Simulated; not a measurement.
# Current against voltage: pyrazine, between Au atomic chains

Wanted: I(V), the voltage drop and T(E, V).

Calculated with an electronic-structure code; DFT PBE, plane waves, PAW; relaxation of a junction, electrodes held but for their tips, in the first sound run; inputs show where later runs differ.

Most raw output is cut from this account.

## (1) The starting structure

The cell holds 42 atoms: 32 Au, 2 N, 4 C and 4 H. Its edges and angles: a = 9.630 Å, b = 6.000 Å, c = 99.265 Å, α = 90.0°, β = 90.0°, γ = 90.0°. Electrodes: Au atomic chain; the apex atoms were set 7.265 Å apart; the free molecule is c1cnccn1. Regions: lower lead, 16 atoms (16 Au); bridge, 10 atoms (2 N, 4 C and 4 H); upper lead, 16 atoms (16 Au). Vacuum lies along a, b and c.

## (2) Relaxation of the scattering region

The bridge and the electrodes' tips relax, while 28 atoms stay at the lead's spacing, so that the ends still repeat as a lead. The cutoff is set under the files' recommended one to save time.

The input, input.yaml:

```yaml
crystal:
  lattice:
    - [9.63, 0.0, 0.0]
    - [0.0, 6.0, 0.0]
    - [0.0, 0.0, 99.2654495922]
  atoms:
    - { symbol: Au, position: [0.500000019, 0.499983585, 0.0] }
    - { symbol: Au, position: [0.500000019, 0.499983585, 0.026192396] }
    - { symbol: Au, position: [0.500000019, 0.499983585, 0.052384793] }
    - { symbol: Au, position: [0.500000019, 0.499983585, 0.078577189] }
    - { symbol: Au, position: [0.500000019, 0.499983585, 0.104769585] }
    - { symbol: Au, position: [0.500000019, 0.499983585, 0.130961982] }
    - { symbol: Au, position: [0.500000019, 0.499983585, 0.157154378] }
    - { symbol: Au, position: [0.500000019, 0.499983585, 0.183346774] }
    - { symbol: Au, position: [0.500000019, 0.499983585, 0.209539171] }
    - { symbol: Au, position: [0.500000019, 0.499983585, 0.235731567] }
    - { symbol: Au, position: [0.500000019, 0.499983585, 0.261923964] }
    - { symbol: Au, position: [0.500000019, 0.499983585, 0.28811636] }
    - { symbol: Au, position: [0.500000019, 0.499983585, 0.314308756] }
    - { symbol: Au, position: [0.500000019, 0.499983585, 0.340501153] }
    - { symbol: Au, position: [0.500000019, 0.499983585, 0.366693549] }
    - { symbol: Au, position: [0.500000019, 0.499983585, 0.392885945] }
    - { symbol: "N", position: [0.500000015, 0.499998373, 0.415198845] }
    - { symbol: C, position: [0.392576879, 0.5000031, 0.422504746] }
    - { symbol: C, position: [0.392577013, 0.500002917, 0.436459271] }
    - { symbol: "N", position: [0.500000091, 0.499998741, 0.443765175] }
    - { symbol: C, position: [0.607423234, 0.500004491, 0.436459278] }
    - { symbol: C, position: [0.607423141, 0.500003331, 0.422504746] }
    - { symbol: H, position: [0.305669169, 0.500016415, 0.41679501] }
    - { symbol: H, position: [0.305669327, 0.50001554, 0.442168954] }
    - { symbol: H, position: [0.694330504, 0.500016051, 0.442169062] }
    - { symbol: H, position: [0.694330831, 0.500014908, 0.416795043] }
    - { symbol: Au, position: [0.500000019, 0.499983585, 0.466078074] }
    - { symbol: Au, position: [0.500000019, 0.499983585, 0.492270471] }
    - { symbol: Au, position: [0.500000019, 0.499983585, 0.518462867] }
    - { symbol: Au, position: [0.500000019, 0.499983585, 0.544655263] }
    - { symbol: Au, position: [0.500000019, 0.499983585, 0.57084766] }
    - { symbol: Au, position: [0.500000019, 0.499983585, 0.597040056] }
    - { symbol: Au, position: [0.500000019, 0.499983585, 0.623232452] }
    - { symbol: Au, position: [0.500000019, 0.499983585, 0.649424849] }
    - { symbol: Au, position: [0.500000019, 0.499983585, 0.675617245] }
    - { symbol: Au, position: [0.500000019, 0.499983585, 0.701809642] }
    - { symbol: Au, position: [0.500000019, 0.499983585, 0.728002038] }
    - { symbol: Au, position: [0.500000019, 0.499983585, 0.754194434] }
    - { symbol: Au, position: [0.500000019, 0.499983585, 0.780386831] }
    - { symbol: Au, position: [0.500000019, 0.499983585, 0.806579227] }
    - { symbol: Au, position: [0.500000019, 0.499983585, 0.832771623] }
    - { symbol: Au, position: [0.500000019, 0.499983585, 0.85896402] }
kpoints:
  mp_grid: { grid: [1, 1, 1] }
scf:
  occupations: { method: fermi_dirac, width: 0.1 }
hamiltonian:
  xc: pbe
relax:
  constraints:
    - { sites: [0, 1, 2, 3, 4, 5, 6, 7, 8, 9, 10, 11, 12, 13, 28, 29, 30, 31, 32, 33, 34, 35, 36, 37, 38, 39, 40, 41] }
  f_tol: 0.07
  max_steps: 30
basis:
  ecutwfc: "340 eV"
```

Run with:

```console
> dft run input.yaml --threads 8 --pin off --max-ram 16384MiB --backend cpu --events-out ev --progress --plain --runs-dir out
```

The job ended after 68 s (8 threads of Arm Neoverse V2, shared host; peak memory 4.5 GiB).

Step by step:

```tsv
step	energy less that of the first step (eV)	largest force component (eV/Å)
1	0.0000	3.7608
2	-1.8026	0.9871
3	-2.0464	0.1864
4	-2.0505	0.0280
```

The run keeps the 4 symmetry operations that it works with, so distortions that break them were not tested.

The atoms that moved most (Å):

```tsv
atom	dx	dy	dz	length
H25	0.209	0.000	0.000	0.209
H24	-0.209	0.000	0.000	0.209
H26	0.209	0.000	0.000	0.209
H23	-0.209	0.000	0.000	0.209
Au15	0.000	0.000	0.119	0.119
Au28	0.000	0.000	-0.119	0.119
C19	-0.113	0.000	0.002	0.113
C18	-0.113	0.000	-0.002	0.113
```

This step gave:

- energy at zero smearing: -422566.6007 eV

The largest force component on a free atom ends at 0.028 eV/Å, under the limit of 0.07. The apex atoms end 7.11 Å apart, and their nearest bridge atoms lie at 2.14 Å (Au–N) and 2.14 Å (Au–N).

## (3) The sweep under bias

This step: DFT PBE, plane waves, PAW; current against voltage, self-consistent under bias.

Vacuum beyond both ends lets the two leads hold different Fermi levels, and the density is solved anew at each bias. Each lead has 16 atoms, since a wire screens slowly.

The input, input.yaml:

```yaml
crystal:
  lattice:
    - [9.63, 0.0, 0.0]
    - [0.0, 6.0, 0.0]
    - [0.0, 0.0, 99.2654495922]
  atoms:
    - { symbol: Au, position: [0.5, 0.499983585, 6.0e-10] }
    - { symbol: Au, position: [0.5, 0.499983585, 0.0261923971] }
    - { symbol: Au, position: [0.5, 0.499983585, 0.0523847936] }
    - { symbol: Au, position: [0.5, 0.499983585, 0.0785771896] }
    - { symbol: Au, position: [0.5, 0.499983585, 0.1047695861] }
    - { symbol: Au, position: [0.5, 0.499983585, 0.1309619826] }
    - { symbol: Au, position: [0.5, 0.499983585, 0.1571543786] }
    - { symbol: Au, position: [0.5, 0.499983585, 0.1833467751] }
    - { symbol: Au, position: [0.5, 0.499983585, 0.2095391716] }
    - { symbol: Au, position: [0.5, 0.499983585, 0.2357315681] }
    - { symbol: Au, position: [0.5, 0.499983585, 0.2619239646] }
    - { symbol: Au, position: [0.5, 0.499983585, 0.2881163606] }
    - { symbol: Au, position: [0.5, 0.499983585, 0.3143087571] }
    - { symbol: Au, position: [0.5, 0.499983585, 0.3405011536] }
    - { symbol: Au, position: [0.5, 0.499985675, 0.3678938656] }
    - { symbol: Au, position: [0.5, 0.4999969527, 0.3936895514] }
    - { symbol: "N", position: [0.5, 0.5000010419, 0.4152291596] }
    - { symbol: C, position: [0.380846776, 0.5000008728, 0.4224830428] }
    - { symbol: C, position: [0.380846776, 0.5000008728, 0.4364809783] }
    - { symbol: "N", position: [0.5, 0.5000010419, 0.4437348615] }
    - { symbol: C, position: [0.619153224, 0.5000008728, 0.4364809783] }
    - { symbol: C, position: [0.619153224, 0.5000008728, 0.4224830428] }
    - { symbol: H, position: [0.2839805682, 0.5000028477, 0.416791236] }
    - { symbol: H, position: [0.2839805682, 0.5000028477, 0.4421727851] }
    - { symbol: H, position: [0.7160194318, 0.5000028477, 0.4421727851] }
    - { symbol: H, position: [0.7160194318, 0.5000028477, 0.416791236] }
    - { symbol: Au, position: [0.5, 0.4999969527, 0.4652744697] }
    - { symbol: Au, position: [0.5, 0.499985675, 0.4910701556] }
    - { symbol: Au, position: [0.5, 0.499983585, 0.5184628676] }
    - { symbol: Au, position: [0.5, 0.499983585, 0.5446552641] }
    - { symbol: Au, position: [0.5, 0.499983585, 0.5708476606] }
    - { symbol: Au, position: [0.5, 0.499983585, 0.5970400566] }
    - { symbol: Au, position: [0.5, 0.499983585, 0.6232324531] }
    - { symbol: Au, position: [0.5, 0.499983585, 0.6494248496] }
    - { symbol: Au, position: [0.5, 0.499983585, 0.6756172461] }
    - { symbol: Au, position: [0.5, 0.499983585, 0.7018096426] }
    - { symbol: Au, position: [0.5, 0.499983585, 0.7280020386] }
    - { symbol: Au, position: [0.5, 0.499983585, 0.7541944351] }
    - { symbol: Au, position: [0.5, 0.499983585, 0.7803868316] }
    - { symbol: Au, position: [0.5, 0.499983585, 0.8065792276] }
    - { symbol: Au, position: [0.5, 0.499983585, 0.8327716241] }
    - { symbol: Au, position: [0.5, 0.499983585, 0.8589640206] }
kpoints:
  mp_grid: { grid: [1, 1, 1] }
scf:
  occupations: { method: fermi_dirac, width: 0.1 }
hamiltonian:
  xc: pbe
output:
  current_voltage:
    leads: [[9, 10], [31, 32]]
    bias: [0.4, 0.8, 1.2, 1.6]
    electrode_ends: [15, 26]
    kmesh: [1, 1]
  write_potential: true
  write_density: true
  volumetric_format: npy
basis:
  ecutwfc: "340 eV"
```

Wall time 34 min (8 threads); peak memory 8.7 GiB; 4 h of CPU time.

Numbers from this step:

- current at the highest bias: 0.2546 μA
- largest misfit of the leads: 440.0 meV

Cell area 57.780 Å^2. Current through one cell against bias:

```tsv
bias (V)	current through one cell (nA)
0.000	-
0.400	36.5
0.800	90.7
1.200	88.4
1.600	255
```

Bias 0 V. The transmission and channels at 0 V by energy, zero at the mean Fermi level:

```tsv
energy (eV)	transmission	channels, lower lead	channels, upper lead
-0.259	0.0205	4	4
-0.233	0.0127	4	4
-0.207	0.00776	3	3
-0.181	0.00527	3	3
-0.155	0.00682	3	3
-0.129	0.00476	3	3
-0.103	0.00243	3	3
-0.078	6.1e-4	3	3
-0.052	9.9e-6	1	1
-0.026	4.4e-6	1	1
0.000	4.2e-5	1	1
0.026	1.0e-4	1	1
0.052	1.8e-4	1	1
0.078	2.5e-4	1	1
0.103	3.3e-4	1	1
0.129	4.0e-4	1	1
0.155	4.7e-4	1	1
0.181	5.3e-4	1	1
0.207	5.9e-4	1	1
0.233	6.5e-4	1	1
0.259	7.0e-4	1	1
```

Bias 0.8 V. Transmission and channels at 0.8 V against energy, zero at the mean Fermi level:

```tsv
energy (eV)	transmission	channels, lower lead	channels, upper lead
-0.672	0.0536	6	4
-0.620	0.0411	6	3
-0.569	0.0298	6	3
-0.543	0.0341	6	3
-0.491	0.0159	4	3
-0.439	0.00322	4	1
-0.388	0.00365	4	1
-0.336	0.00431	4	1
-0.310	0.00397	4	1
-0.259	0.00259	4	1
-0.207	0.00171	4	1
-0.155	0.00134	4	1
-0.103	0.00125	4	1
-0.078	0.00128	4	1
-0.026	0.00139	4	1
0.000	0.00138	4	1
0.026	0.00119	4	1
0.078	5.7e-4	4	1
0.103	3.7e-4	4	1
0.155	2.3e-4	4	1
0.207	3.1e-4	3	1
0.259	6.7e-5	3	1
0.310	4.8e-4	3	1
0.336	5.9e-4	1	1
0.388	8.0e-4	1	1
0.439	9.8e-4	1	1
0.491	0.00114	1	1
0.543	0.00129	1	1
0.569	0.00135	1	1
0.620	0.00148	1	1
0.672	0.00162	1	1
```

Bias 1.6 V. The transmission and channels at 1.6 V by energy, zero at the mean Fermi level:

```tsv
energy (eV)	transmission	channels, lower lead	channels, upper lead
-1.060	0.250	3	4
-1.034	0.279	3	4
-1.008	0.250	3	3
-0.957	0.0651	3	3
-0.931	0.166	3	3
-0.879	0.0725	3	2
-0.827	0.0335	3	1
-0.776	0.0163	3	1
-0.724	0.00830	3	1
-0.646	0.00328	5	1
-0.595	0.00185	5	1
-0.543	0.00107	5	1
-0.491	6.0e-4	5	1
-0.439	3.7e-4	5	1
-0.362	1.5e-4	5	1
-0.310	1.6e-4	6	1
-0.259	5.2e-5	6	1
-0.207	1.5e-4	6	1
-0.155	0.00126	6	1
-0.078	0.00166	4	1
-0.026	0.00154	4	1
0.000	0.00173	4	1
0.026	0.00198	4	1
0.078	0.00190	4	1
0.155	0.00105	4	1
0.207	8.2e-4	4	1
0.259	7.6e-4	4	1
0.310	7.9e-4	4	1
0.362	8.5e-4	4	1
0.439	5.7e-4	4	1
0.491	4.1e-4	4	1
0.543	4.2e-4	4	1
0.595	5.3e-4	3	1
0.646	0.00303	3	1
0.724	9.8e-4	2	1
0.776	0.00126	1	1
0.827	0.00150	1	1
0.879	0.00171	1	1
0.957	0.00195	1	1
1.008	0.00210	1	1
1.060	0.00224	1	1
```

Hartree potential energy less that at 0 V, planar mean against z:

```tsv
z (Å)	0.4 V (eV)	0.8 V (eV)	1.2 V (eV)	1.6 V (eV)
-5	0.0541	0.107	0.156	0.203
0	0.177	0.351	0.521	0.687
5	0.197	0.391	0.580	0.765
10	0.200	0.396	0.588	0.777
15	0.200	0.397	0.590	0.778
20	0.200	0.397	0.591	0.779
25	0.200	0.397	0.590	0.778
30	0.195	0.388	0.577	0.763
35	0.176	0.350	0.528	0.708
40	0.0908	0.200	0.342	0.505
45	-0.0668	-0.114	-0.128	-0.117
50	-0.173	-0.348	-0.527	-0.708
55	-0.193	-0.389	-0.588	-0.790
60	-0.199	-0.400	-0.605	-0.814
65	-0.201	-0.403	-0.609	-0.818
70	-0.200	-0.402	-0.608	-0.818
75	-0.201	-0.404	-0.611	-0.821
80	-0.199	-0.399	-0.603	-0.808
85	-0.181	-0.364	-0.552	-0.739
90	-0.0673	-0.134	-0.206	-0.279
```

The electron density less that at 0 V, planar mean (0.4 V) oscillates, so the rows of the table below give means over windows of 5 Å about each position, cut where the curve ends. Its first 14 maxima inside the range that stand out by 2 % of the span (Å: e/Å³): -1.0: 7.0e-5, 2.0: 9.0e-6, 19.6: 8.9e-6, 23.5: 2.4e-5, 26.5: -5.2e-6, 28.2: 3.7e-5, 29.2: 3.7e-5, 33.8: 1.2e-4, 34.8: 5.4e-5, 36.5: 9.1e-5, 38.1: 1.5e-4, 39.1: 9.1e-5, 39.8: 9.1e-5, 40.8: 4.1e-5. Its first 14 minima: 1.3: 1.0e-7, 17.9: -4.5e-6, 21.9: -1.4e-5, 25.9: -3.6e-5, 27.2: -1.5e-5, 28.5: 1.1e-5, 31.2: -5.1e-5, 34.1: 4.3e-5, 36.1: -1.2e-4, 37.1: -1.6e-6, 38.8: -1.2e-4, 39.4: -4.7e-5, 40.4: 1.4e-5, 41.4: -1.4e-4.

Table of electron density less that at 0 V, planar mean by z; means over each step:

```tsv
z (Å)	0.4 V (e/Å³)	0.8 V (e/Å³)	1.2 V (e/Å³)	1.6 V (e/Å³)
-5	5.7e-7	1.3e-6	2.2e-6	3.2e-6
0	2.7e-5	5.3e-5	7.9e-5	1.0e-4
5	3.7e-6	7.5e-6	1.1e-5	1.5e-5
10	5.3e-7	1.0e-6	1.5e-6	2.1e-6
15	1.6e-7	3.0e-7	4.3e-7	5.8e-7
20	-2.7e-6	-5.3e-6	-6.8e-6	-7.9e-6
25	-6.6e-7	-8.2e-7	-6.8e-7	-3.2e-7
30	2.8e-7	7.9e-7	7.3e-7	8.4e-7
35	1.5e-5	2.4e-5	2.8e-5	3.1e-5
40	1.9e-5	4.3e-5	6.9e-5	9.2e-5
45	-7.8e-6	-7.5e-6	4.2e-6	2.8e-5
50	-2.7e-5	-6.0e-5	-1.1e-4	-1.6e-4
55	4.4e-7	9.5e-7	1.4e-6	1.5e-6
60	7.8e-7	1.3e-6	1.6e-6	1.5e-6
65	1.4e-6	3.0e-6	5.5e-6	8.4e-6
70	9.9e-7	2.0e-6	2.9e-6	3.5e-6
75	-4.1e-7	-1.3e-6	-2.2e-6	-3.3e-6
80	-3.6e-6	-6.3e-6	-9.4e-6	-1.3e-5
85	-2.6e-5	-5.3e-5	-7.9e-5	-1.0e-4
90	-2.1e-6	-3.0e-6	-4.3e-6	-5.2e-6
```

By hand: at 1.6 V the window reaches from -0.8 to 0.8 eV, and the mean transmission a spin over it is 0.00188. With sharp Fermi edges I = G0 × V × T̄ = 77.48 μS × 1.6 V × 0.00188 = 0.233 μA, against 0.255 μA from the program at 300 K. The two differ where T is steep or peaked near the window's edges, through thermal tails or peaks between the kept energies.

The zero-bias conductance is not given; current over voltage goes 0.00118 at +0.4 V, 0.00146 at +0.8 V, 9.5e-4 at +1.2 V and 0.00205 at +1.6 V in the same unit. The leads' misfit reaches 440 meV.

## (4) The sweep under bias

This step: DFT PBE, plane waves, PAW; current against voltage, self-consistent under bias; changed: output.current_voltage.de = 0.1, scf.max_iter = 80.

The input of the bias sweep is made doubtful on purpose.

Changes to input.yaml since step 3:

```diff
@@ -52,2 +52,3 @@
   occupations: { method: fermi_dirac, width: 0.1 }
+  max_iter: 80
 hamiltonian:
@@ -60,2 +61,3 @@
     kmesh: [1, 1]
+    de: 0.1
   write_potential: true
```

Elapsed: 0.05 s, on 8 threads; peak memory 0.071 GiB.

The program refused the input before any cycle.

The program's message: “Error: inconsistent input (output.current_voltage.de, output.current_voltage.temperature): de is over the widest step at this temperature, 0.0387 eV: lower de, or raise temperature”

The change that led to it: output.current_voltage.de = 0.1.

## (5) Outcome

- conductance at zero bias: none given
- current at +0.4 V: 0.0365 μA
- current at +0.8 V: 0.0907 μA
- current at +1.2 V: 0.0884 μA
- current at +1.6 V: 0.255 μA

**Reading.** The program gave no conductance at zero bias, a sign that this sweep is not sound; the junction carries 0.255 μA at 1.60 V. The program gave no current at +0 V. The leads' misfit reaches 440 meV, above the few hundredths of an eV that the manual allows, so the currents are rough. A wire screens slowly, so the current depends on the leads' length and the box width; neither was converged here. Semilocal functionals put a molecule's frontier levels too near the Fermi level, so conductances off resonance usually come out too high. Transport is coherent and elastic here: the atoms are frozen, so scattering by vibrations plays no part. Spin-orbit coupling is left out, which matters for the bands of heavy atoms. A cutoff under the files' recommended one was taken to save time; its effect on T(E) was not tested here.

[Logs are printed without paths, hosts, clocks, repeated set-up lines and the standing remarks that a program may print on its own settings, such as how far it seeks lower states.]

[Hosts, paths, dates, database ids (printed as entryN), source tags and the programs' standing remarks are cut or masked in the printed files.]
